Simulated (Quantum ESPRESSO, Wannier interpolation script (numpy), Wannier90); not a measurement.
# Spin Hall response of 2H PtSSe monolayer, part 2 of 3

Wanted: a Wannier model of 2H PtSSe monolayer with spin–orbit coupling and its spin Hall conductivity.

Quantum ESPRESSO and Wannier90; PBE, plane waves, spinors with spin–orbit coupling; Wannier interpolation.

So far. Step 3 (Relaxation): Over 10 geometries the lattice constant goes from 3.369 to 3.488 Å and the thickness between the outer atoms from 3.12 to 2.95 Å; the total force ends at 0.011 eV/Å. Step 4 (SCF on spinors): The run, held to time reversal, converged; its Fermi energy lies at 1.10 eV on this program's zero.

## (8) Wannier90

Level of this step: PBE plane-wave DFT on spinors with spin-orbit coupling, PseudoDojo norm-conserving fully relativistic potentials; Wannier functions (Wannier90).

The subspace is chosen for smoothness across the zone with the frozen states kept; with no localisation steps the functions are the projections of the trial orbitals on that subspace.

w.win reads:

```
num_wann = 28
num_bands = 94
exclude_bands = 1-18
dis_win_max = 21.12
dis_froz_max = 4.1
dis_num_iter = 100
dis_conv_tol = 1e-7
dis_mix_ratio = 0.8
num_iter = 0
conv_tol = 1e-6
conv_window = 4
num_print_cycles = 50
guiding_centres = true
spinors = true
spn_formatted = true
write_u_matrices = true
begin projections
f=-0.000000,-0.000000,0.507029:s;d
f=0.333333,0.666667,0.587564:s;p
f=0.333333,0.666667,0.405407:s;p
end projections
begin unit_cell_cart
ang
 3.48819020 0.00000000 0.00000000
 -1.74409510 3.02086133 0.00000000
 0.00000000 0.00000000 16.21000000
end unit_cell_cart
begin atoms_frac
Pt -0.00000000 -0.00000000 0.50702908
S 0.33333333 0.66666667 0.58756359
Se 0.33333333 0.66666667 0.40540733
end atoms_frac
mp_grid = 5 5 1
begin kpoints
 0.0000000000 0.0000000000 0.0000000000
 0.0000000000 0.2000000000 0.0000000000
 0.0000000000 0.4000000000 0.0000000000
 ... (the rest of the uniform mesh)
end kpoints
```

The run is started by

```sh
$ OMP_NUM_THREADS=1 mpirun -n 4 wannier90.x w > wannier90.out
```

The log of the run:

```text
[excerpt: banners, tables of k-points and intermediate centres left out]
                                    SYSTEM
                                    ------
                              Lattice Vectors (Ang)
                    a_1     3.488190   0.000000   0.000000
                    a_2    -1.744095   3.020861   0.000000
                    a_3     0.000000   0.000000  16.210000
                   Unit Cell Volume:     170.81026  (Ang^3)
                        Reciprocal-Space Vectors (Ang^-1)
                    b_1     1.801274   1.039966  -0.000000
                    b_2     0.000000   2.079932   0.000000
                    b_3     0.000000  -0.000000   0.387612
 *----------------------------------------------------------------------------*
 |   Site       Fractional Coordinate          Cartesian Coordinate (Ang)     |
 +----------------------------------------------------------------------------+
 | pt   1   0.00000   0.00000   0.50703   |    0.00000   0.00000   8.21894    |
 | s    1   0.33333   0.66667   0.58756   |   -0.00000   2.01391   9.52441    |
 | se   1   0.33333   0.66667   0.40541   |   -0.00000   2.01391   6.57165    |
 *----------------------------------------------------------------------------*
                                ------------
[... cut ...]
  WF centre and spread   10  (  0.000000, -0.047354,  8.226019 )     1.04515688
  WF centre and spread   11  (  0.000000,  0.047370,  8.226019 )     1.04515760
  WF centre and spread   12  (  0.000000,  0.047370,  8.226019 )     1.04515760
  WF centre and spread   13  ( -0.000017,  2.013917,  9.497914 )     1.15208685
  WF centre and spread   14  ( -0.000017,  2.013917,  9.497914 )     1.15208685
  WF centre and spread   15  ( -0.000000,  2.013908,  9.516222 )     1.75003753
  WF centre and spread   16  ( -0.000000,  2.013908,  9.516222 )     1.75003753
  WF centre and spread   17  (  0.000017,  2.091328,  9.405307 )     1.87832179
  WF centre and spread   18  (  0.000017,  2.091328,  9.405307 )     1.87832179
  WF centre and spread   19  ( -0.000000,  1.933653,  9.405307 )     1.87845758
  WF centre and spread   20  ( -0.000000,  1.933653,  9.405307 )     1.87845758
  WF centre and spread   21  ( -0.000016,  2.013917,  6.580637 )     1.06745397
  WF centre and spread   22  ( -0.000016,  2.013917,  6.580637 )     1.06745397
  WF centre and spread   23  ( -0.000001,  2.013908,  6.528090 )     1.89289902
  WF centre and spread   24  ( -0.000001,  2.013908,  6.528090 )     1.89289902
  WF centre and spread   25  (  0.000015,  1.961787,  6.565799 )     1.66707781
  WF centre and spread   26  (  0.000015,  1.961787,  6.565799 )     1.66707781
  WF centre and spread   27  ( -0.000001,  2.067613,  6.565799 )     1.66717306
  WF centre and spread   28  ( -0.000001,  2.067613,  6.565799 )     1.66717306
  Sum of centres and spreads ( -0.000017, 32.220162,225.425097 )    40.71316584
         Spreads (Ang^2)       Omega I      =    29.536254703
        ================       Omega D      =     0.080481305
                               Omega OD     =    11.096429757
    Final Spread (Ang^2)       Omega Total  =    40.713165765
 Writing checkpoint file w.chk... done
 *---------------------------------------------------------------------------*
 |                               PLOTTING                                    |
 *---------------------------------------------------------------------------*
 *===========================================================================*
 *===========================================================================*
 All done: wannier90 exiting
```

Wannier90's subspace iteration was stopped at its cap, which is common practice; the check of the interpolation is the first test of the model.

Read from the output:

```
gauge-invariant spread : 29.54 Å²
diagonal spread        : 0.08048 Å²
off-diagonal spread    : 11.10 Å²
total spread           : 40.71 Å²
```

## (9) Check of the interpolation

Before any sum the model is held against the path.

w.win reads:

```
(the same file with)
geninterp = true
```

The run is started by

```sh
$ OMP_NUM_THREADS=1 postw90.x w > geninterp.out
```

The log of the run:

```text
[excerpt: banners, tables of k-points and intermediate centres left out]
                                    SYSTEM
                                    ------
                              Lattice Vectors (Ang)
                    a_1     3.488190   0.000000   0.000000
                    a_2    -1.744095   3.020861   0.000000
                    a_3     0.000000   0.000000  16.210000
                   Unit Cell Volume:     170.81026  (Ang^3)
                        Reciprocal-Space Vectors (Ang^-1)
                    b_1     1.801274   1.039966  -0.000000
                    b_2     0.000000   2.079932   0.000000
                    b_3     0.000000  -0.000000   0.387612
 *----------------------------------------------------------------------------*
 |   Site       Fractional Coordinate          Cartesian Coordinate (Ang)     |
 +----------------------------------------------------------------------------+
 | pt   1   0.00000   0.00000   0.50703   |    0.00000   0.00000   8.21894    |
 | s    1   0.33333   0.66667   0.58756   |   -0.00000   2.01391   9.52441    |
 | se   1   0.33333   0.66667   0.40541   |   -0.00000   2.01391   6.57165    |
 *----------------------------------------------------------------------------*
 *-------------------------------- POSTW90 -----------------------------------*
 |  Number of Wannier Functions               :                28             |
 |  Number of electrons per state             :                 1             |
 |  Scissor shift applied to conduction bands :             0.000             |
 |  Number of valence bands                   :       not defined             |
 |  Fermi energy (eV)                         :             0.000             |
 |  Output verbosity (1=low, 5=high)          :                 1             |
[... cut ...]
 *----------------------------------------------------------------------------*
 *----------------------------------------------------------------------------*
 *------------------------Generic Band Interpolation--------------------------*
 |  Compute Properties at given k-points      :                 T             |
 |  Calculate band gradients                  :                 F             |
 |  Write data into a single file             :                 T             |
 *----------------------------------------------------------------------------*
 *---------------------------------- K-MESH ----------------------------------*
 +----------------------------------------------------------------------------+
 |                    Distance to Nearest-Neighbour Shells                    |
 |                    ------------------------------------                    |
 |          Shell             Distance (Ang^-1)          Multiplicity         |
 |          -----             -----------------          ------------         |
 +----------------------------------------------------------------------------+
 | The b-vectors are chosen automatically                                     |
 | The following shells are used:                       1,  2                 |
 +----------------------------------------------------------------------------+
 |                        Shell   # Nearest-Neighbours                        |
 |                        -----   --------------------                        |
 |                          1               2                                 |
 |                          2               6                                 |
 +----------------------------------------------------------------------------+
 | Completeness relation is fully satisfied [Eq. (B1), PRB 56, 12847 (1997)]  |
 +----------------------------------------------------------------------------+
 |                  b_k Vectors (Ang^-1) and Weights (Ang^2)                  |
 |                  ----------------------------------------                  |
 |            No.         b_k(x)      b_k(y)      b_k(z)        w_b           |
 |            ---        --------------------------------     --------        |
 +----------------------------------------------------------------------------+
 |                           b_k Directions (Ang^-1)                          |
 |                           -----------------------                          |
 |            No.           x           y           z                         |
 |            ---        --------------------------------                     |
 +----------------------------------------------------------------------------+
 Reading restart information from file w.chk :
 written on   at 00:57:14 ... done
 *---------------------------------------------------------------------------*
 |                      Generic Band Interpolation routines                  |
 *---------------------------------------------------------------------------*
 |                                All done.                                  |
 *---------------------------------------------------------------------------*
 *===========================================================================*
 *===========================================================================*
 All done: postw90 exiting
```

Wannier model against the run's bands. The electronic bands at the labelled points (eV, zero at the Fermi level; # counts the bands kept):

| point | #13 | #14 | #15 | #16 | #17 | #18 | #19 | #20 |
| --- | --- | --- | --- | --- | --- | --- | --- | --- |
| Γ | 0.36 | 0.36 | 0.45 | 0.45 | 0.80 | 0.80 | 0.88 | 0.88 |
| halfway | -1.04 | -0.80 | -0.45 | -0.35 | -0.07 | 0.14 | 0.96 | 0.99 |
| M | -2.10 | -2.10 | -1.54 | -1.54 | 0.82 | 0.82 | 1.25 | 1.25 |
| halfway | -2.68 | -2.45 | -1.38 | -0.77 | 0.50 | 0.60 | 0.97 | 1.07 |
| K | -2.96 | -2.82 | -1.20 | -0.44 | 0.16 | 0.43 | 0.92 | 1.14 |
| halfway | -1.18 | -1.14 | -0.82 | -0.77 | -0.18 | -0.01 | 0.96 | 1.14 |
| Γ | 0.36 | 0.36 | 0.45 | 0.45 | 0.80 | 0.80 | 0.88 | 0.88 |

The same for DFT:

| point | #13 | #14 | #15 | #16 | #17 | #18 | #19 | #20 |
| --- | --- | --- | --- | --- | --- | --- | --- | --- |
| Γ | 0.36 | 0.36 | 0.45 | 0.45 | 0.80 | 0.80 | 0.88 | 0.88 |
| M | -2.12 | -2.12 | -1.57 | -1.57 | 0.81 | 0.81 | 1.28 | 1.28 |
| K | -2.96 | -2.83 | -1.17 | -0.40 | 0.17 | 0.43 | 0.91 | 1.13 |
| Γ | 0.36 | 0.36 | 0.45 | 0.45 | 0.80 | 0.80 | 0.88 | 0.88 |

This step gave:

| Quantity | Value |
| --- | --- |
| miss along the path near the Fermi energy, r.m.s. | 0.0151 eV |
| miss along the path near the Fermi energy, largest | 0.0514 eV |

[end of part 2 of 3]

[Logs and program files are shortened in this print: banners, set-up blocks, solver, clock and traceback lines can be left out without a mark of their own.]

[Logs are printed without paths, hosts, clocks, repeated set-up lines and the standing remarks that a program may print on its own settings, such as how far it seeks lower states.]

[Hosts, paths, dates, database ids (printed as entryN), source tags and the programs' standing remarks are cut or masked in the printed files.]

[Where a cell is said to come from a database of computed structures, the database is the Materials Project.]

[Lattice constants of own cells that a recipe calls measured were typed without a cited source.]

[This study's Quantum ESPRESSO runs used version 7.5.]
